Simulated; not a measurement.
## NaLuSe2 (invented, CuAu-ordered zincblende type): band edges, effective masses and transport: cost of one run

DFT PBEsol, scalar-relativistic, plane waves, PAW. The cell holds 4 atoms.

Input file input.yaml:

```yaml
crystal:
  lattice:
    - [4.3919414895, 0.0, 0.0]
    - [0.0, 4.3919414895, 0.0]
    - [0.0, 0.0, 6.6020533242]
  atoms:
    - { symbol: Na, position: [0.0, 0.0, 0.0] }
    - { symbol: Lu, position: [0.5, 0.5, 0.5] }
    - { symbol: Se, position: [0.0, 0.5, 0.2747853015] }
    - { symbol: Se, position: [0.5, 0.0, 0.7252146985] }
kpoints:
  mp_grid: { grid: [6, 6, 4] }
hamiltonian:
  xc: pbesol
scf:
  occupations: { method: gaussian, width: 0.02 }
output:
  forces: true
  stress: true
  eigenvalues: true
  write_density: true
  write_potential: true
  elf: true
  volumetric_format: npy
relax:
  adjacent_minimum: "off"
  f_tol: 0.005
  max_steps: 80
  cell: { stress_tol: 0.05 }
```

On the command line:

```sh
$ dft run input.yaml --threads 4 --pin off --max-ram 9216MiB --backend cpu --events-out ev --progress --plain --runs-dir out
```

The cutoff in use is 420 eV. For reference, a run of the same kind (4 atoms, 18 k-points, 40 bands and 2,519 plane waves; 41 SCF cycles) took 18 s and 0.5 GiB on the same hardware.

**Question.** How long does this run take on 4 threads of Arm Neoverse V1, shared host, and how much memory does it need?

A cutoff of 420 eV is a sphere of radius 10.5 Å⁻¹, so a cell of 127 Å³ holds about V·G³/6π² = 2,489 plane waves. At two electrons a band, the 66 electrons need 33 bands, and 7 more are carried. Symmetry cuts the 6×6×4 mesh from 144 to 30 points. The run has 30 k-points, 40 bands and 2,495 plane waves. Taking the work of a cycle as k-points × spins × bands × plane waves, that is 1.7 times the reference, or 29 s at the reference's 41 cycles. The run needed 43 SCF cycles over 6 ionic steps, which makes it about 31 s. One copy of the wavefunctions takes 0.045 GiB at 16 bytes a coefficient, against 0.027 GiB in the reference; grids, projectors and work arrays come on top. Measured: about 32 s, with a peak of 0.52 GiB. The estimate holds within 25 %.

[Launcher and loader lines and one remark on files are left out of these logs.]

[Logs are printed without paths, hosts, clocks, repeated set-up lines and the standing remarks that a program may print on its own settings, such as how far it seeks lower states.]

[Hosts, paths, dates, database ids (printed as entryN), source tags and the programs' standing remarks are cut or masked in the printed files.]
